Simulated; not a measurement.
# Simulated STM of Ta(110)-(2x2)-Te, hollow site, part 3 of 4

What would an STM show on Ta(110)-(2x2)-Te, hollow site at several biases?

Plane-wave DFT, LDA, built-in PAW (the session's first sound run).

So far, work function, upper face (eV): step 2 (relaxing the slab) 4.88; step 3 (band densities for the images) 4.90.

**4. Another functional: hamiltonian.xc = "r2scan"**

This step: plane-wave DFT, r2SCAN, built-in PAW; Tersoff-Hamann images, but for the change named below.

The geometry is kept and the functional is r2SCAN; other changes against the main runs: but for the change named below files and cutoff 420 → 500.

The input, input.yaml:

```yaml
crystal:
  lattice:
    - [5.7330881731, 0.0, 0.0]
    - [1.911029391, 5.4052073657, 0.0]
    - [0.0, 0.0, 26.7294857125]
  atoms:
    - { symbol: Ta, position: [0.0, 0.0, 0.3180008808] }
    - { symbol: Ta, position: [0.0, 0.5, 0.3180008808] }
    - { symbol: Ta, position: [0.5, 0.0, 0.3180008808] }
    - { symbol: Ta, position: [0.5, 0.5, 0.3180008808] }
    - { symbol: Ta, position: [0.25, 0.25, 0.4055642358] }
    - { symbol: Ta, position: [0.25, 0.75, 0.4055642358] }
    - { symbol: Ta, position: [0.75, 0.25, 0.4055642358] }
    - { symbol: Ta, position: [0.75, 0.75, 0.4055642358] }
    - { symbol: Ta, position: [-0.0001461006, -0.0001461006, 0.4877307019] }
    - { symbol: Ta, position: [-0.0001929711, 0.4998651212, 0.4902642003] }
    - { symbol: Ta, position: [0.4998651212, -0.0001929711, 0.4902642003] }
    - { symbol: Ta, position: [0.4998323801, 0.4998323801, 0.4910266476] }
    - { symbol: Ta, position: [0.2538583851, 0.2538583851, 0.5717003553] }
    - { symbol: Ta, position: [0.227087048, 0.7724297746, 0.571721991] }
    - { symbol: Ta, position: [0.7724297746, 0.227087048, 0.571721991] }
    - { symbol: Ta, position: [0.7453984119, 0.7453984119, 0.5716985152] }
    - { symbol: Te, position: [0.4992626057, 0.4992626057, 0.6487017534] }
kpoints:
  mp_grid: { grid: [12, 12, 1] }
hamiltonian:
  xc: r2scan
scf:
  occupations: { method: fermi_dirac, width: 0.05 }
  convergence: { dr2_threshold: 1.0e-09 }
  n_extra_bands: 33
efield:
  axis: 3
  dipole_correction: true
  ramp_position: 0.97
  ramp_width: 0.06
output:
  band_densities: [{ e_range: [-0.4, 0] }, { e_range: [0, 0.4] }]
  write_potential: true
  write_density: true
  volumetric_format: npy
```

Run with:

```sh
$ dft run input.yaml --threads 4 --pin off --max-ram 12288MiB --backend cpu --events-out ev --progress --plain --runs-dir out
```

Numbers of over 12 decimals in the logs are rounded to 6 here.

The log of the run:

```text
[...]
Crystal: 17 atoms, lattice volume = 828.307 Å³
Basis set: ecut = 500 eV, 21017 PW (Γ), exchange–correlation on 180×180×800 points (64 copies of the dense FFT grid, shifted against one another)
Bands: 145, of which v1, the nominal top of the filled ones, is band 112 counted from 1 (111 counted from 0)
Symmetry: 2 space group operations
[...]
k-points: 43 of 144 (time reversal used)
[...]
SCF iter   1: F=—  HF=-166096.814391 eV  |F-HF|=—  |Δ(HF+E_count)|=         —  Δρ=7.10e-3  dr2=8.80e0  dr2_τ=3.33e-1  ethr=1.77e-3  p=0.071 e·Å  D=1.55e-2 V/Å  ΔV_dip=-0.42 eV  dr2_dipole=1.98e0  V_vac-E_F(+/−)=4.81/5.23 eV  ⟨swp⟩=9.4  Hψ=29159  notcnv=0  defer=523
[...]
SCF iter  11: F=-166096.906815 eV  HF=-166096.906815 eV  |F-HF|=1.25e-9  |Δ(HF+E_count)|=  7.28e-10  Δρ=1.09e-7  dr2=2.03e-10  dr2_τ=4.75e-12  ethr=1.00e-12  p=0.038 e·Å  D=8.28e-3 V/Å  ΔV_dip=-0.22 eV  dr2_dipole=1.94e-12  V_vac-E_F(+/−)=4.76/4.99 eV  ⟨swp⟩=15.8  Hψ=25992  notcnv=0
SCF 1 converged in 11 iterations: F = -166096.906815 eV  dr2 = 2.03e-10
[...]
SCF converged after 11 iterations
Free energy (F): -166096.906815 eV
[...]
Internal energy: -166096.746078 eV  (E = F + TS)
E sigma→0 (E₀):  -166096.826447 eV
Entropy (-TS):   -0.160737 eV (-9.455 meV/atom)
Fermi energy:    3.928992 eV
Dipole field:    D = 0.008278 V/Å  (p = 0.037892 e·Å, saw-weighted, corrected)
Work function:   Φ+ = 4.7650 eV   Φ− = 4.9863 eV
[...]
--- Band table (eV; the first three rows and the last of 43) ---
  k-point 0: bands = [... 108 lower, 3.8774, 4.2696, 4.2810, 4.4727, 4.5982, 4.7878, 4.8539, 5.0641, ... 29 higher]
  k-point 1: bands = [... 108 lower, 3.8405, 4.1919, 4.2106, 4.4112, 4.5883, 4.7725, 4.9115, 4.9354, ... 29 higher]
  k-point 2: bands = [... 108 lower, 3.7739, 4.0104, 4.0438, 4.2214, 4.4800, 4.6320, 4.7086, 4.7635, ... 29 higher]
  k-point 42: bands = [... 108 lower, 3.7235, 3.8508, 4.0471, 4.1405, 4.1521, 4.2155, 4.3396, 4.3881, ... 29 higher]
--- Band densities, each state counted as filled ---
  window                                       electrons  max residual (eV)  cut levels
  e_range: [-0.4, 0]                            9.708333             4.3e-6           0
  e_range: [0, 0.4]                             6.777778             1.9e-5           0
```

The job ended after 7.6 min (4 threads of Arm Neoverse V1, shared host; peak memory 9.1 GiB; 31 min of CPU time).

This step gave:

| Property | Result |
| --- | --- |
| energy at zero smearing | -166096.8264 eV |
| work function, upper face | 4.765 eV |
| work function, lower face | 4.986 eV |
| dipole along the normal | 0.03789 e·Å |
| decay constant at -0.4 V | 1.292 Å⁻¹ |
| decay constant at +0.4 V | 1.280 Å⁻¹ |
| step between the vacuum levels | -0.2213 eV |

Tip height over the top atom over a1 and a2. Constant current at the density 4.435e-05 e/Å^3, sample bias -0.4 V.

Ten even steps from '_' (1.75 Å) to '@' (3.11 Å):
```
........______________________________........
......________________________________........
....____........::::....______________........
..____....::::----------::..____________......
______..::--==++++++++++==--::..______________
____....--==++************++==::..____________
____..::==++**############**++==--..__________
____..::==++####%%%%%%%%%%####**==::..________
____..--==**##%%%%@@@@@@@@%%%%##++==::________
____..--==**##%%@@@@@@@@@@@@%%##**++--..______
____..::==**##%%@@@@@@@@@@@@@@%%##**==::______
______::==++##%%%%@@@@@@@@@@@@%%##**++--..____
______..--++**##%%@@@@@@@@@@@@%%##**++--..____
________::==++##%%%%@@@@@@@@@@%%##**++--::____
________..::==**##%%%%%%@@@@%%%%##**++--::____
__________..--==**####%%%%%%%%####**++--..____
____________..--==++**##########**++==::..____
______________..::==++++******++++==--::..____
________________..::--============--::....____
........____________..::::----::::......____..
........________________............______....
........________________________________......
........______________________________........
```
Columns: a1 from 0 to 0.978; rows upwards: a2 from 0 to 0.978.

Tip height over the top atom over a1 and a2. Constant current at the density 2.464e-05 e/Å^3, sample bias +0.4 V.

Values in Å, 12 rows by 16 columns, each cell a mean:
```
2.14 2.15 2.16 2.17 2.16 2.14 2.09 2.03 2.00 2.00 2.02 2.06 2.09 2.11 2.13 2.14
2.14 2.18 2.23 2.29 2.34 2.35 2.32 2.25 2.16 2.06 2.02 2.02 2.05 2.08 2.11 2.12
2.13 2.20 2.32 2.44 2.54 2.60 2.60 2.55 2.46 2.31 2.17 2.06 2.03 2.04 2.07 2.10
2.11 2.21 2.38 2.55 2.68 2.77 2.81 2.79 2.73 2.60 2.45 2.25 2.09 2.03 2.03 2.06
2.05 2.16 2.37 2.57 2.74 2.86 2.92 2.94 2.91 2.82 2.69 2.49 2.27 2.09 2.01 2.01
2.00 2.08 2.28 2.50 2.70 2.86 2.95 3.00 2.99 2.94 2.84 2.68 2.47 2.24 2.05 1.99
1.99 2.01 2.14 2.35 2.58 2.77 2.89 2.97 2.99 2.97 2.90 2.77 2.60 2.38 2.15 2.03
2.04 2.01 2.04 2.16 2.37 2.58 2.73 2.85 2.90 2.91 2.87 2.77 2.63 2.45 2.23 2.10
2.09 2.05 2.03 2.05 2.15 2.32 2.49 2.64 2.72 2.77 2.75 2.69 2.57 2.43 2.26 2.15
2.12 2.09 2.06 2.04 2.04 2.09 2.20 2.35 2.45 2.53 2.55 2.51 2.44 2.34 2.23 2.16
2.14 2.12 2.10 2.07 2.04 2.02 2.02 2.08 2.15 2.24 2.28 2.29 2.27 2.23 2.18 2.15
2.14 2.14 2.13 2.11 2.09 2.05 2.01 1.99 2.00 2.04 2.08 2.12 2.14 2.15 2.14 2.14
```
Columns: a1 from 0 to 0.978; rows upwards: a2 from 0 to 0.978.

The work function comes to 4.76 eV, -0.13 eV from the first level.

**5. Another functional: hamiltonian.xc = "rpbe"**

This step: plane-wave DFT, RPBE, built-in PAW; Tersoff-Hamann images, but for the change named below.

The geometry is kept and the functional is RPBE; other changes against the main runs: but for the change named below files.

Changes to input.yaml since step 4:

```diff
@@ -26,3 +26,3 @@
 hamiltonian:
-  xc: r2scan
+  xc: rpbe
 scf:
```

The log of the run:

```text
[...]
Crystal: 17 atoms, lattice volume = 828.307 Å³
Basis set: ecut = 420 eV, 16233 PW (Γ)
Bands: 145, of which v1, the nominal top of the filled ones, is band 112 counted from 1 (111 counted from 0)
Symmetry: 2 space group operations
[...]
k-points: 43 of 144 (time reversal used)
[...]
SCF iter   1: F=—  HF=-166099.570499 eV  |F-HF|=—  |Δ(HF+E_count)|=         —  Δρ=5.40e-3  dr2=6.88e0  ethr=1.77e-3  p=0.071 e·Å  D=1.55e-2 V/Å  ΔV_dip=-0.42 eV  dr2_dipole=1.88e0  V_vac-E_F(+/−)=4.57/4.98 eV  ⟨swp⟩=8.9  Hψ=28779  notcnv=0  defer=466
[...]
SCF iter  11: F=-166099.433300 eV  HF=-166099.433300 eV  |F-HF|=2.91e-11  |Δ(HF+E_count)|=  7.57e-10  Δρ=1.03e-7  dr2=2.22e-10  ethr=1.00e-12  p=0.033 e·Å  D=7.16e-3 V/Å  ΔV_dip=-0.19 eV  dr2_dipole=3.99e-12  V_vac-E_F(+/−)=4.56/4.75 eV  ⟨swp⟩=1.9  Hψ=14054  notcnv=0
SCF 1 converged in 11 iterations: F = -166099.433300 eV  dr2 = 2.22e-10
[...]
SCF converged after 11 iterations
Free energy (F): -166099.433300 eV
[...]
Internal energy: -166099.263561 eV  (E = F + TS)
E sigma→0 (E₀):  -166099.348431 eV
Entropy (-TS):   -0.169739 eV (-9.985 meV/atom)
Fermi energy:    4.154015 eV
Dipole field:    D = 0.007162 V/Å  (p = 0.032785 e·Å, saw-weighted, corrected)
Work function:   Φ+ = 4.5587 eV   Φ− = 4.7502 eV
[...]
--- Band table (eV; the first three rows and the last of 43) ---
  k-point 0: bands = [... 108 lower, 4.1412, 4.4846, 4.4983, 4.7158, 4.7391, 4.9334, 5.0026, 5.3195, ... 29 higher]
  k-point 1: bands = [... 108 lower, 4.0978, 4.4002, 4.4387, 4.6596, 4.7360, 4.9128, 5.0566, 5.1846, ... 29 higher]
  k-point 2: bands = [... 108 lower, 4.0044, 4.2204, 4.2772, 4.4788, 4.6508, 4.8666, 4.9586, 4.9746, ... 29 higher]
  k-point 42: bands = [... 108 lower, 3.9608, 4.0610, 4.2376, 4.3209, 4.3213, 4.3928, 4.5199, 4.5547, ... 29 higher]
--- Band densities, each state counted as filled ---
  window                                       electrons  max residual (eV)  cut levels
  e_range: [-0.4, 0]                            9.986111             1.6e-6           0
  e_range: [0, 0.4]                             7.055556             1.4e-5           0
```

Elapsed: 4.5 min, on 4 threads; peak memory 6.3 GiB; 18 min of CPU time.

This step gave:

```yaml
energy_at_zero_smearing: -166099.3484 eV
work_function_upper_face: 4.559 eV
work_function_lower_face: 4.750 eV
dipole_along_the_normal: 0.03279 e·Å
decay_constant_at_minus_0p4_v: 1.235 Å⁻¹
decay_constant_at_plus_0p4_v: 1.218 Å⁻¹
step_between_the_vacuum_levels: -0.1914 eV
```

Tip height over the top atom over a1 and a2. Constant current at the density 5.238e-05 e/Å^3, sample bias -0.4 V.

Values in Å, 12 rows by 16 columns, each cell a mean:
```
1.85 1.85 1.85 1.87 1.91 1.93 1.94 1.91 1.85 1.79 1.76 1.76 1.79 1.82 1.84 1.85
1.84 1.86 1.91 2.02 2.16 2.26 2.30 2.29 2.20 2.07 1.93 1.82 1.78 1.79 1.82 1.83
1.83 1.89 2.04 2.24 2.46 2.58 2.64 2.65 2.59 2.47 2.29 2.07 1.86 1.79 1.78 1.80
1.81 1.94 2.17 2.44 2.68 2.81 2.89 2.92 2.89 2.81 2.67 2.47 2.16 1.91 1.78 1.76
1.78 1.93 2.21 2.50 2.76 2.91 3.00 3.05 3.04 2.99 2.88 2.71 2.44 2.14 1.88 1.76
1.76 1.88 2.15 2.46 2.75 2.92 3.03 3.10 3.11 3.07 2.99 2.86 2.62 2.34 2.02 1.81
1.75 1.80 1.99 2.29 2.61 2.82 2.96 3.05 3.09 3.07 3.01 2.90 2.69 2.44 2.14 1.88
1.77 1.76 1.84 2.05 2.38 2.62 2.79 2.91 2.98 2.98 2.93 2.84 2.65 2.42 2.14 1.90
1.80 1.77 1.78 1.84 2.06 2.31 2.52 2.67 2.77 2.79 2.77 2.69 2.52 2.30 2.06 1.89
1.83 1.82 1.80 1.78 1.81 1.92 2.09 2.26 2.40 2.45 2.44 2.38 2.24 2.07 1.93 1.86
1.84 1.84 1.83 1.80 1.77 1.77 1.81 1.89 2.00 2.05 2.07 2.04 1.97 1.91 1.86 1.85
1.85 1.85 1.84 1.82 1.80 1.78 1.76 1.75 1.77 1.79 1.81 1.82 1.83 1.84 1.84 1.85
```
Columns: a1 from 0 to 0.95; rows upwards: a2 from 0 to 0.95.

Tip height over the top atom over a1 and a2. Constant current at the density 3.189e-05 e/Å^3, sample bias +0.4 V.

Ten even steps from '0' (1.93 Å) to '9' (3.03 Å):
```
11112221100000001111
11222333221000000011
11233444433210000001
12234556554421100001
12345667776543210000
12345678887765321000
01346788898876531000
01246789999987642100
00235789999998754200
00135678999998764310
00024578999999875320
00013467899998875421
00001356788998876431
10001235677888765432
10000123456777665432
11000011345566554322
11100000123344443321
11110000001223332221
11111000000011222111
11111110000000111111
```
Columns: a1 from 0 to 0.95; rows upwards: a2 from 0 to 0.95.

The work function comes to 4.56 eV, -0.34 eV from the first level.

**6. A changed input**

This step: plane-wave DFT, LDA, built-in PAW; Tersoff-Hamann images.

A run with a changed input: it repeats the earlier run that gave the images with kpoints.mp_grid.grid from [12, 12, 1] to [3, 3, 1]; its output block differs too.

Changes to input.yaml since step 5:

```diff
@@ -24,5 +24,5 @@
 kpoints:
-  mp_grid: { grid: [12, 12, 1] }
+  mp_grid: { grid: [3, 3, 1] }
 hamiltonian:
-  xc: rpbe
+  xc: lda
 scf:
```

The log of the run:

```text
[...]
Crystal: 17 atoms, lattice volume = 828.307 Å³
Basis set: ecut = 420 eV, 16233 PW (Γ)
Bands: 145, of which v1, the nominal top of the filled ones, is band 112 counted from 1 (111 counted from 0)
Symmetry: 2 space group operations
[...]
k-points: 4 of 9 (time reversal used)
[...]
SCF iter   1: F=—  HF=-161741.088362 eV  |F-HF|=—  |Δ(HF+E_count)|=         —  Δρ=7.73e-3  dr2=1.20e1  ethr=1.77e-3  p=0.071 e·Å  D=1.55e-2 V/Å  ΔV_dip=-0.42 eV  dr2_dipole=3.11e0  V_vac-E_F(+/−)=5.01/5.42 eV  ⟨swp⟩=9.8  Hψ=2751  notcnv=0  defer=49
[...]
SCF iter  12: F=-161740.830572 eV  HF=-161740.830572 eV  |F-HF|=2.04e-10  |Δ(HF+E_count)|=  9.90e-10  Δρ=8.94e-8  dr2=8.44e-11  ethr=1.00e-12  p=0.026 e·Å  D=5.64e-3 V/Å  ΔV_dip=-0.15 eV  dr2_dipole=2.97e-12  V_vac-E_F(+/−)=4.91/5.06 eV  ⟨swp⟩=16.0  Hψ=2250  notcnv=0
SCF 1 converged in 12 iterations: F = -161740.830572 eV  dr2 = 8.44e-11
[...]
SCF converged after 12 iterations
Free energy (F): -161740.830572 eV
[...]
Internal energy: -161740.621887 eV  (E = F + TS)
E sigma→0 (E₀):  -161740.726229 eV
Entropy (-TS):   -0.208685 eV (-12.276 meV/atom)
Fermi energy:    3.774771 eV
Dipole field:    D = 0.005642 V/Å  (p = 0.025826 e·Å, saw-weighted, corrected)
Work function:   Φ+ = 4.9137 eV   Φ− = 5.0645 eV
[...]
--- Band table (eV) ---
  k-point 0: bands = [... 108 lower, 3.7868, 4.1095, 4.1509, 4.2934, 4.3724, 4.5249, 4.5637, 5.0291, ... 29 higher]
  k-point 1: bands = [... 108 lower, 3.4518, 3.5115, 3.5820, 3.6091, 3.7655, 3.7816, 3.8470, 3.9850, ... 29 higher]
  k-point 2: bands = [... 108 lower, 3.6468, 3.6886, 3.8516, 3.8747, 4.0086, 4.0602, 4.0648, 4.1002, ... 29 higher]
  k-point 3: bands = [... 108 lower, 3.2041, 3.2587, 3.3117, 3.5419, 3.6803, 3.7946, 3.8004, 3.9060, ... 29 higher]
--- Band densities, each state counted as filled ---
  window                                       electrons  max residual (eV)  cut levels
  e_range: [-0.4, 0]                            9.111111             2.5e-6           0
  e_range: [0, 0.4]                             8.444444             1.6e-5           0
```

Wall time 27 s (4 threads); peak memory 2.2 GiB; 93 s of CPU time.

| quantity | this run | earlier run | difference |
| --- | --- | --- | --- |
| work function, upper face (eV) | 4.914 | 4.897 | 0.017 |
| work function, lower face (eV) | 5.065 | 5.082 | -0.017 |
| dipole along the normal (e·Å) | 0.02583 | 0.03163 | -0.0058 |
| decay constant at -0.4 V (Å⁻¹) | 1.292 | 1.288 | 0.0037 |
| corrugation at -0.4 V, setpoint from 2.5 Å (Å) | 1.312 | 1.290 | 0.021 |
| decay constant at +0.4 V (Å⁻¹) | 1.246 | 1.261 | -0.015 |
| corrugation at +0.4 V, setpoint from 2.5 Å (Å) | 1.311 | 1.018 | 0.29 |

What moves beyond 0.01 in its unit (for the dipole 0.5 % and 5e-5 e·Å, for corrugations under 0.1 Å a tenth of their size): dipole along the normal (-0.00581 e·Å), corrugation at +0.4 V, setpoint from 2.5 Å (+0.293 Å), corrugation at -0.4 V, setpoint from 2.5 Å (+0.0212 Å), work function, lower face (-0.0172 eV) and work function, upper face (+0.0167 eV), among others.

The change shows in the results, which are not taken further.

(Continued in part 4 of 4.)

[Logs are printed without paths, hosts, clocks, repeated set-up lines and the standing remarks that a program may print on its own settings, such as how far it seeks lower states.]

[Hosts, paths, dates, database ids (printed as entryN), source tags and the programs' standing remarks are cut or masked in the printed files.]
